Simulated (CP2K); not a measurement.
Two runs for the O K edge of 1,4-dioxane. Run A: CP2K XAS_TDP, all-electron GAPW, PBEh(45%), aug-cc-pVDZ, TDA, no relativity. Run B differs in one setting.

First lines with a strength over 0.0015. A:

```
                       atom  energy (eV)  states  strength, one atom
O3 (bonded to 2 C), 2 alike       531.27       1              0.0179
                                  532.12       1              0.0116
                                  532.21       1              0.0047
                                  532.58       1              0.0034
                                  532.64       1              0.0347
```

B:

```
                       atom  energy (eV)  states  strength, one atom
O3 (bonded to 2 C), 2 alike       532.22       1              0.0179
                                  533.07       1              0.0115
                                  533.15       1              0.0047
                                  533.52       1              0.0034
                                  533.59       1              0.0348
```

Question: Which was it: scalar relativity switched on, GW2X switched on, the basis, the functional?

Scalar relativity switched on. Relativity shifts all lines of an element by nearly the same amount and keeps their strengths. Against PBEh(45%) in aug-cc-pVDZ, the leading line moves by +0.95 eV, to 532.22 eV.

Measured cost of the runs behind these results (CP2K, core-level spectrum, PBEh(45%), all-electron, C4H8O2, 14 atoms, basis aug-cc-pVDZ): 2 runs, 52 s each, on 4 threads of Arm Neoverse V1, shared host.

[Banner, clock and machine lines of the logs are left out without a mark of their own.]

[Logs are printed without paths, hosts, clocks, repeated set-up lines and the standing remarks that a program may print on its own settings, such as how far it seeks lower states.]

[Hosts, paths, dates, database ids (printed as entryN), source tags and the programs' standing remarks are cut or masked in the printed files.]
